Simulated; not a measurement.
# Scatterers in a linear Au chain

Aim: how strongly do single defects scatter electrons in this chain?

Program: an electronic-structure code. Level of theory: DFT LDA, plane waves, PAW; relaxation of a chain's period, in the first sound run; inputs show where later runs differ. Results are calculated unless marked as measured.

## 1. Starting point

The cell holds 1 atom: 1 Au. Cell: a = 7.500 Å, b = 7.500 Å, c = 2.530 Å, α = 90.0°, β = 90.0°, γ = 90.0°. Vacuum lies along a and b. The structure's axis is c.

## 2. Relaxation of atoms and period

Band widths follow the bond lengths, so the chain is relaxed first. The atoms and the third cell vector are free; the box across stays fixed as vacuum. Moments are seeded so that a magnetic state can form if it lies lower. A Fermi-Dirac smearing is set since the result may be a metal. The pressure printed is a third of the stress's trace over the whole box, vacuum included; only the stress along the axis is relaxed.

The input, input.yaml:

```yaml
crystal:
  lattice:
    - [7.5, 0.0, 0.0]
    - [0.0, 7.5, 0.0]
    - [0.0, 0.0, 2.5296]
  atoms:
    - { symbol: Au, position: [0.5, 0.5, 0.0], spin: 0.5 }
magnetization:
  spin_polarized: true
kpoints:
  mp_grid: { grid: [1, 1, 32] }
scf:
  occupations: { method: fermi_dirac, width: 0.05 }
hamiltonian:
  xc: lda
relax:
  cell: { fix: [a, b, alpha, beta, gamma] }
  max_steps: 60
```

The run is started by

```
dft run input.yaml --threads 4 --pin off --max-ram 8192MiB --backend cpu --events-out ev --progress --plain --runs-dir out
```

Numbers of over 12 decimals in the logs are rounded to 6 here.

Output:

```text
Engine: dft, x86_64-unknown-linux-gnu
Pseudopotentials: kind: paw
Pseudopotential: Au, paw, valence charge 19, recommended cutoff 420 eV (normal), Au.paw
Functional definition: SPW92
  exchange = slater_x
  correlation = pw_c
Crystal: 1 atoms, lattice volume = 142.290 Å³
Basis set: ecut = 420 eV, 2777 PW (Γ)
Bands: 14, of which v1, the nominal top of the filled ones, is band 10 counted from 1 (9 counted from 0)
Symmetry: 16 space group operations
Space group: P4/mmm (ITA 123), of the structure as read, at distance tolerance 5.2e-5 Å
Magnetic group: BNS 123.339 (UNI 999), of the structure as read, at distance tolerance 5.2e-5 Å
k-points: 17 of 32
Non-local potential: Au, projectors of the file, l = 0: 3, l = 1: 2, l = 2: 2, l = 3: 1
PAW form: soft (Blöchl's): semilocal exchange-correlation on the pseudo side does not see the compensation charge
PAW frozen core: Au, regenerated for the run's functional, and the local potential with it (the file was generated under x = pbe(κ = 0.804, μ = 0.219515), c = pbe(β = 0.066725))
PAW one-centre angular grid: Au, 590 points (default); XC on 64 Gauss nodes
Initial density: superposition of atomic densities (neutral atoms: chi_scale 0, normalization atom)
Starting moments: Σ|m| = 0.5 μB on 1 of 1 site
Initial wavefunctions: pseudopotential atomic-orbital guess
Functional: x = slater, c = lda
SCF iter   1: F=—  HF=-12862.926745 eV  |F-HF|=—  |Δ(HF+E_count)|=         —  Δρ=1.67e-2 (↑1.67e-2 ↓1.06e-2)  dr2=9.15e-1  dr2_m=5.85e-2  M=0.226 μB ∫|m|=0.238 μB  β_m=0.30  ethr=3.10e-3  ⟨swp⟩=5.6  Hψ=2543  notcnv=0
preconditioner: auto → LDOS  [metal: Δε(μ)=0.043 eV  Ē_g=7.973 eV  σ=0.050 eV  W_gap=0.21  n_scr=20 (ndim 8)  ℏωp=10.3 eV  f_vac=0.721  D(μ)=1.62/eV (n_scr^D=8)]
spin=Collinear: LDOS preconditioning applied to the charge; magnetization (m = ρ↑ − ρ↓) channel mixes plain (no charge-response kernel on spin).
SCF iter   2: F=—  HF=-12862.768121 eV  |F-HF|=—  |Δ(HF+E_count)|=   1.59e-1  Δρ=9.26e-3 (↑9.26e-3 ↓5.87e-3)  dr2=1.81e-1  dr2_m=3.62e-2  M=0.187 μB ∫|m|=0.197 μB  β_m=0.30  ethr=3.10e-3  ⟨swp⟩=2.0  Hψ=854  notcnv=0  defer=9
preconditioner: auto → Resta (q_TF=auto, 1.951 Å⁻¹)  ε∞=2.5  [insulator: Δε(μ)=0.152 eV  Ē_g=8.316 eV  σ=0.050 eV  W_gap=0.64  n_scr=20 (ndim 8)  ℏωp=10.3 eV  f_vac=0.723  D(μ)=1.31/eV (n_scr^D=8)  ε∞_Penn≈2.5  vacuum switching on, ρ_ref=5.0e-3 e/Å³]
spin=Collinear: Resta preconditioning applied to the charge; magnetization (m = ρ↑ − ρ↓) channel mixes plain (no charge-response kernel on spin).
SCF iter   3: F=—  HF=-12862.730165 eV  |F-HF|=—  |Δ(HF+E_count)|=   3.80e-2  Δρ=4.87e-3 (↑4.38e-3 ↓4.87e-3)  dr2=1.05e-2  dr2_m=2.31e-2  M=0.162 μB ∫|m|=0.166 μB  β_m=0.30  ethr=9.55e-4  ⟨swp⟩=2.1  Hψ=753  notcnv=0  defer=9
SCF iter   4: F=—  HF=-12862.736387 eV  |F-HF|=—  |Δ(HF+E_count)|=   6.22e-3  Δρ=4.58e-3 (↑3.01e-3 ↓4.58e-3)  dr2=1.05e-2  dr2_m=1.67e-2  M=0.132 μB ∫|m|=0.133 μB  β_m=0.30  ethr=5.55e-5  ⟨swp⟩=2.1  Hψ=1066  notcnv=0  defer=9
SCF iter   5: F=—  HF=-12862.735636 eV  |F-HF|=—  |Δ(HF+E_count)|=   7.51e-4  Δρ=2.52e-3 (↑2.52e-3 ↓2.37e-3)  dr2=1.64e-4  dr2_m=7.76e-3  M=0.135 μB ∫|m|=0.136 μB  β_m=0.30  ethr=5.55e-5  ⟨swp⟩=2.1  Hψ=624  notcnv=0  defer=9
SCF iter   6: F=—  HF=-12862.736690 eV  |F-HF|=—  |Δ(HF+E_count)|=   1.05e-3  Δρ=2.04e-3 (↑1.86e-3 ↓2.04e-3)  dr2=1.09e-4  dr2_m=4.93e-3  M=0.123 μB ∫|m|=0.124 μB  β_m=0.30  ethr=8.63e-7  ⟨swp⟩=2.1  Hψ=741  notcnv=0  defer=9
SCF iter   7: F=—  HF=-12862.737237 eV  |F-HF|=—  |Δ(HF+E_count)|=   5.47e-4  Δρ=1.54e-3 (↑1.51e-3 ↓1.54e-3)  dr2=3.46e-6  dr2_m=3.04e-3  M=0.115 μB ∫|m|=0.115 μB  β_m=0.30  ethr=5.72e-7  ⟨swp⟩=1.5  Hψ=554  notcnv=0  defer=9
Mixer restart at iter 7: flushing history
spin-set hold released at iteration 7 (site moments contracting): the magnetisation degrees of freedom join the quasi-Newton model from the next iteration; the mixer history was flushed
SCF iter   8: F=—  HF=-12862.737616 eV  |F-HF|=—  |Δ(HF+E_count)|=   3.79e-4  Δρ=1.26e-3 (↑1.22e-3 ↓1.26e-3)  dr2=3.63e-6  dr2_m=2.01e-3  M=0.106 μB ∫|m|=0.107 μB  β_m=0.53  ethr=1.82e-8  ⟨swp⟩=2.5  Hψ=825  notcnv=0  defer=9
SCF iter   9: F=—  HF=-12862.738453 eV  |F-HF|=—  |Δ(HF+E_count)|=   8.37e-4  Δρ=5.02e-4 (↑5.02e-4 ↓4.62e-4)  dr2=4.01e-6  dr2_m=3.03e-4  M=0.069 μB ∫|m|=0.070 μB  β_m=0.82  ethr=1.82e-8  ⟨swp⟩=3.2  Hψ=975  notcnv=0  defer=9
SCF iter  10: F=—  HF=-12862.738800 eV  |F-HF|=—  |Δ(HF+E_count)|=   3.47e-4  Δρ=3.31e-4 (↑1.08e-4 ↓3.31e-4)  dr2=1.81e-4  dr2_m=4.20e-5  M=0.030 μB ∫|m|=0.030 μB  β_m=0.72  ethr=1.82e-8  ⟨swp⟩=3.2  Hψ=954  notcnv=0  defer=9
SCF iter  11: F=—  HF=-12862.738809 eV  |F-HF|=—  |Δ(HF+E_count)|=   8.06e-6  Δρ=2.38e-4 (↑2.38e-4 ↓8.73e-5)  dr2=9.76e-5  dr2_m=2.18e-5  M=0.024 μB ∫|m|=0.024 μB  β_m=0.62  ethr=1.82e-8  ⟨swp⟩=3.0  Hψ=986  notcnv=0  defer=9
SCF iter  12: F=—  HF=-12862.738825 eV  |F-HF|=—  |Δ(HF+E_count)|=   1.69e-5  Δρ=9.37e-5 (↑9.37e-5 ↓3.24e-5)  dr2=1.52e-5  dr2_m=3.27e-6  M=0.009 μB ∫|m|=0.009 μB  β_m=0.73  ethr=1.82e-8  ⟨swp⟩=2.5  Hψ=860  notcnv=0  defer=9
SCF iter  13: F=—  HF=-12862.738828 eV  |F-HF|=—  |Δ(HF+E_count)|=   2.68e-6  Δρ=1.82e-5 (↑1.82e-5 ↓5.75e-6)  dr2=6.13e-7  dr2_m=1.10e-7  M=0.002 μB ∫|m|=0.002 μB  β_m=0.84  ethr=1.82e-8  ⟨swp⟩=2.0  Hψ=749  notcnv=0  defer=9
SCF iter  14: F=—  HF=-12862.738828 eV  |F-HF|=—  |Δ(HF+E_count)|=   6.96e-8  Δρ=1.59e-6 (↑1.59e-6 ↓6.51e-7)  dr2=5.96e-9  dr2_m=7.40e-10  M=0.000 μB ∫|m|=0.000 μB  β_m=0.85  ethr=5.26e-10  ⟨swp⟩=2.6  Hψ=1668  notcnv=0
SCF iter  15: F=-12862.738828 eV  HF=-12862.738828 eV  |F-HF|=9.09e-12  |Δ(HF+E_count)|=  7.09e-11  Δρ=4.62e-8 (↑4.62e-8 ↓3.15e-8)  dr2=9.57e-12  dr2_m=7.56e-13  M=-0.000 μB ∫|m|=0.000 μB  ethr=3.14e-11  ⟨swp⟩=3.0  Hψ=1106  notcnv=0
WARN: the starting moments were not kept: the SCF closed with an absolute magnetisation of 2.0e-6 μB, where they sum to 0.5 μB in size (1 site). That is at most 0.1 of that sum. Measured as dr2_m measures the in/out step, that magnetisation stands 2.7e-12 eV from none, at or under the dr2_threshold of 1.0e-7 eV: it is no larger than a step whose dr2_m would equal this threshold. The system may hold no moment; this SC [...]
SCF 1 converged in 15 iterations: F = -12862.738828 eV  dr2 = 9.57e-12
  greatest PAW one-centre occupation: 1.002 electrons in one spin orbital (limit 2), on the Au atom at site 0 (counted from 0), in its partial waves of l = 0
[...]
spin=Collinear: LDOS preconditioning applied to the charge; magnetization (m = ρ↑ − ρ↓) channel mixes plain (no charge-response kernel on spin).
SCF iter   2: F=—  HF=-12862.746072 eV  |F-HF|=—  |Δ(HF+E_count)|=   5.26e-6  Δρ=3.06e-5 (↑3.06e-5 ↓2.74e-5)  dr2=4.10e-6  dr2_m=2.43e-8  M=0.000 μB ∫|m|=0.000 μB  β_m=0.45  ethr=8.23e-8  ⟨swp⟩=1.0  Hψ=476  notcnv=0
SCF iter   3: F=—  HF=-12862.746062 eV  |F-HF|=—  |Δ(HF+E_count)|=   1.03e-5  Δρ=7.26e-6 (↑7.26e-6 ↓5.85e-6)  dr2=2.31e-7  dr2_m=4.48e-9  M=0.000 μB ∫|m|=0.000 μB  β_m=0.52  ethr=2.16e-8  ⟨swp⟩=1.7  Hψ=600  notcnv=0
SCF iter   4: F=—  HF=-12862.746062 eV  |F-HF|=—  |Δ(HF+E_count)|=   7.17e-8  Δρ=2.11e-6 (↑2.11e-6 ↓2.05e-6)  dr2=1.08e-8  dr2_m=1.13e-9  M=0.000 μB ∫|m|=0.000 μB  β_m=0.67  ethr=1.22e-9  ⟨swp⟩=1.9  Hψ=605  notcnv=0
iter 5 did not close the SCF: its close was put off for a magnetic moment that had not settled (scf_convergence_deferred on its scf_iter line)
SCF iter   5: F=-12862.746062 eV  HF=-12862.746062 eV  |F-HF|=6.24e-10  |Δ(HF+E_count)|=   3.75e-8  Δρ=8.35e-7 (↑8.35e-7 ↓7.68e-7)  dr2=2.57e-10  dr2_m=6.97e-10  M=0.000 μB ∫|m|=0.000 μB  β_m=0.83  ethr=4.83e-11  ⟨swp⟩=4.0  Hψ=1379  notcnv=0
iter 6 did not close the SCF: its close was put off for a magnetic moment that had not settled (scf_convergence_deferred on its scf_iter line)
SCF iter   6: F=-12862.746062 eV  HF=-12862.746062 eV  |F-HF|=1.69e-10  |Δ(HF+E_count)|=   1.02e-9  Δρ=5.73e-7 (↑5.73e-7 ↓5.43e-7)  dr2=1.75e-11  dr2_m=3.89e-10  M=0.000 μB ∫|m|=0.000 μB  β_m=0.92  ethr=1.35e-12  ⟨swp⟩=1.6  Hψ=1383  notcnv=0
SCF iter   7: F=-12862.746062 eV  HF=-12862.746062 eV  |F-HF|=1.46e-10  |Δ(HF+E_count)|=  7.68e-10  Δρ=2.09e-7 (↑1.44e-7 ↓2.09e-7)  dr2=1.78e-10  dr2_m=3.39e-12  M=0.000 μB ∫|m|=0.000 μB  ethr=1.00e-12  ⟨swp⟩=1.3  Hψ=1426  notcnv=0
the starting moments were not kept: the SCF closed with an absolute magnetisation of 9.8e-6 μB, where they sum to 0.5 μB in size (1 site). That is at most 0.1 of that sum. Measured as dr2_m measures the in/out step, that magnetisation stands 6.4e-11 eV from none, at or under the dr2_threshold of 9.2e-9 eV: it is no larger than a step whose dr2_m would equal this threshold.
SCF 3 converged in 7 iterations: F = -12862.746062 eV  dr2 = 1.78e-10
relax step   3: F+E_penalty+E_count = -12862.74606192 eV  Δ(F+E_penalty+E_count) = -2.743e-5 eV  max|allowed force component| = 0.000e0 eV/Å  Δτ_max = 0.0000 Å  P = -0.052 GPa  Ω = 140.060 Å³  energy of the carried Pulay correction = +7.882e-5 eV  fix = [a, b, alpha, beta, gamma]  reactions: a -0.082, b -0.082 GPa  (7 SCF iters, dr2 threshold 9.18e-9 eV, accepted)
Initial wavefunctions: pseudopotential atomic-orbital guess (no wavefunctions were taken with the density)
iter 1 solved again at ethr=4.73e-7 eV; its pass at ethr=3.10e-3 eV (dr2=8.99e-5 eV) is discarded
SCF iter   1: F=—  HF=-12862.745981 eV  |F-HF|=—  |Δ(HF+E_count)|=         —  Δρ=8.96e-6 (↑8.96e-6 ↓8.94e-6)  dr2=7.66e-8  dr2_m=5.74e-12  M=0.000 μB ∫|m|=0.000 μB  β_m=0.30  ethr=4.73e-7  ⟨swp⟩=3.0  Hψ=3988  notcnv=0
eigensolver tolerance schedule: the retry pair's looser diagonalisation over-reported the residual by 1172.51 of it (diagonalisation noise at 0.22 of the residual, at the tolerance the schedule requests for it); recorded, not acted on — ethr = c·dr2/N_el stays at c = 1.0e-1
preconditioner: auto → LDOS  [metal: Δε(μ)=0.056 eV  Ē_g=8.792 eV  σ=0.050 eV  W_gap=0.27  n_scr=20 (ndim 8)  ℏωp=10.4 eV  f_vac=0.726  D(μ)=2.30/eV (n_scr^D=12)]
spin=Collinear: LDOS preconditioning applied to the charge; magnetization (m = ρ↑ − ρ↓) channel mixes plain (no charge-response kernel on spin).
SCF iter   2: F=—  HF=-12862.745975 eV  |F-HF|=—  |Δ(HF+E_count)|=   6.03e-6  Δρ=6.02e-6 (↑6.02e-6 ↓5.99e-6)  dr2=2.80e-8  dr2_m=2.69e-12  M=0.000 μB ∫|m|=0.000 μB  β_m=0.49  ethr=4.03e-10  ⟨swp⟩=2.5  Hψ=780  notcnv=0
SCF iter   3: F=—  HF=-12862.745975 eV  |F-HF|=—  |Δ(HF+E_count)|=   3.71e-9  Δρ=1.61e-6 (↑1.61e-6 ↓1.61e-6)  dr2=1.86e-9  dr2_m=2.08e-12  M=0.000 μB ∫|m|=0.000 μB  β_m=0.53  ethr=1.47e-10  ⟨swp⟩=2.1  Hψ=708  notcnv=0
SCF iter   4: F=—  HF=-12862.745975 eV  |F-HF|=—  |Δ(HF+E_count)|=   1.16e-9  Δρ=2.82e-7 (↑2.52e-7 ↓2.82e-7)  dr2=1.29e-10  dr2_m=1.56e-12  M=0.000 μB ∫|m|=0.000 μB  β_m=0.72  ethr=9.78e-12  ⟨swp⟩=2.6  Hψ=740  notcnv=0
SCF iter   5: F=-12862.745975 eV  HF=-12862.745975 eV  |F-HF|=3.64e-12  |Δ(HF+E_count)|=  8.37e-11  Δρ=4.01e-8 (↑2.61e-8 ↓4.01e-8)  dr2=1.14e-12  dr2_m=9.88e-13  M=0.000 μB ∫|m|=0.000 μB  ethr=1.00e-12  ⟨swp⟩=3.9  Hψ=2007  notcnv=0
the starting moments were not kept: the SCF closed with an absolute magnetisation of 5.7e-6 μB, where they sum to 0.5 μB in size (1 site). That is at most 0.1 of that sum.
SCF 4 converged in 5 iterations: F = -12862.745975 eV  dr2 = 1.14e-12
relax step   4: F+E_penalty+E_count = -12862.74597531 eV  Δ(F+E_penalty+E_count) = +8.661e-5 eV  max|allowed force component| = 0.000e0 eV/Å  Δτ_max = 0.0000 Å  P = -0.052 GPa  Ω = 140.060 Å³  fix = [a, b, alpha, beta, gamma]  reactions: a -0.082, b -0.082 GPa  stress off target by 8.02e-3 GPa on what of the cell is left free  SCF on the basis re-selected at this cell (its energy is not comparable with the rows above)  (5 SCF iters)
basis re-selected at this cell: Δ(F+E_penalty+E_count) = +8.661e-5 eV, ΔP = +0.000 GPa vs the last step (what re-selecting the basis moved, of the pressure what is left beyond the Pulay correction that the steps carried, after the strain that the cell walked since its last selection, with what the two solves' SCF thresholds leave and, on support functions, any second-order correction that the steps lacked; it is no measure of the basis error at this ecutwfc). This SCF's stress stands 8.02e-3 GPa from its target on what of the cell is left free (relax.cell.stress_tol is 5.00e-2 GPa) and its largest allowed force component is 0.00e0 eV/Å (relax.f_tol is 1.00e-2 eV/Å): [rest of the remark cut]
SCF converged after 5 iterations
Magnetization: 0.0000 μB (9.5000 up, 9.5000 down)
Absolute magnetization: 0.0000 μB (∫|ρ↑−ρ↓|, with the PAW one-centre terms)
Spin contamination: 0.0000 ħ² per cell (⟨S²⟩ above its minimum at these occupations)
Per-site moments (μB) at R_I (Å): [(5.1578513088928805e-6, 1.027106)]
Free energy (F): -12862.745975 eV
Harris-Foulkes:  -12862.745975 eV  (|F-HF|=3.64e-12)
Internal energy: -12862.728187 eV  (E = F + TS)
E sigma→0 (E₀):  -12862.737081 eV
Entropy (-TS):   -0.017788 eV (-17.788 meV/atom)
Fermi energy:    -3.675407 eV
--- Per-component energies (eV) ---
  E_band       = -624.126410
  E_kinetic    = 605.912245
  E_local      = -5781.837468  (includes V_loc(G=0)·N_el)
  E_nonlocal   = 82.040524
  E_hartree    = 2555.446489
  E_xc         = -224.145316
  E_vxc        = -271.641999  (∫ρ·V_xc dr)
  E_paw        = -9424.618560  (= ΣΔE_a)
  E_vpaw       = -369.493926  (= ΣTr[D̂ρ^β])
  E_aug_tail   = 0.001300  (compensation charges beyond the density's cutoff)
  E_ewald      = -676.050118
  E_core_change = 0.522718  (= ΣΔE_core)
  E_smearing   = -0.017788  (= −TS)
  E_closure    = -0.000000  (closes the sum)
  Σ components = -12862.745975   (vs F -12862.745975, Δ=0.00e0)
--- Forces (eV/Å), atoms counted from 1 ---
  atom   1  Au     0.00000000     0.00000000     0.00000000
  max |Σ_I F_I| component: 2.78e-28 eV/Å
--- Stress (GPa, compression-positive) ---
       -0.081888       0.000000       0.000000
        0.000000      -0.081888       0.000000
        0.000000       0.000000       0.008023
  P = ⅓ Tr σ = -0.0519 GPa (-0.519 kbar)
--- Relaxed structure (3 steps of the walk, 3 accepted, 1 SCFs on fresh bases) ---
  F+E_penalty+E_count = -12862.74597531 eV   max|allowed force component| = 0.000e0 eV/Å   (the final SCF, on the basis selected at the relaxed cell)
  cell:  # Å, volume = 140.0599 Å³
    - [7.5, 0.0, 0.0]
    - [0.0, 7.5, 0.0]
    - [0.0, 0.0, 2.489954]
  atoms:
    - { symbol: Au, position: [0.5, 0.5, 0.0] }
```

Run time: 3.3 s. Hardware: 4 threads of Intel Xeon Platinum 8375C at 2.90GHz (Ice Lake), shared host; peak memory 0.44 GiB.

The steps of the relaxation:

```csv
step,energy less that of the first step (eV),largest force component (eV/Å),pressure (GPa),volume (Å³)
1,0.0000,0.0000,-0.39,142.29
2,-0.0072,0.0000,-0.07,140.20
3,-0.0072,0.0000,-0.05,140.06
4*,-0.0071,0.0000,-0.05,140.06
```

Relaxation steps marked * repeat the geometry before them on a plane-wave basis chosen anew for their cell, so energy and pressure can jump there.

```csv
cell as run,before,after,change
c (Å),2.530,2.490,-1.6 %
```

Final coordinates:

```cif
data_structure
_symmetry_space_group_name_H-M 'P 1'
_symmetry_Int_Tables_number 1
_cell_length_a 7.5000
_cell_length_b 7.5000
_cell_length_c 2.4900
_cell_angle_alpha 90.000
_cell_angle_beta 90.000
_cell_angle_gamma 90.000
_cell_volume 140.06
loop_
_atom_site_label
_atom_site_type_symbol
_atom_site_fract_x
_atom_site_fract_y
_atom_site_fract_z
_atom_site_occupancy
Au1 Au 0.50000 0.50000 0.00000 1
```

Numbers from this step:

| Item | Value |
| --- | --- |
| energy at zero smearing | -12862.7371 eV |
| cell length along the wire | 2.490 Å |

The cell's length comes to 2.490 Å with no moment.

(Continued in part 2 of 5.)

[Logs are printed without paths, hosts, clocks, repeated set-up lines and the standing remarks that a program may print on its own settings, such as how far it seeks lower states.]

[Hosts, paths, dates, database ids (printed as entryN), source tags and the programs' standing remarks are cut or masked in the printed files.]
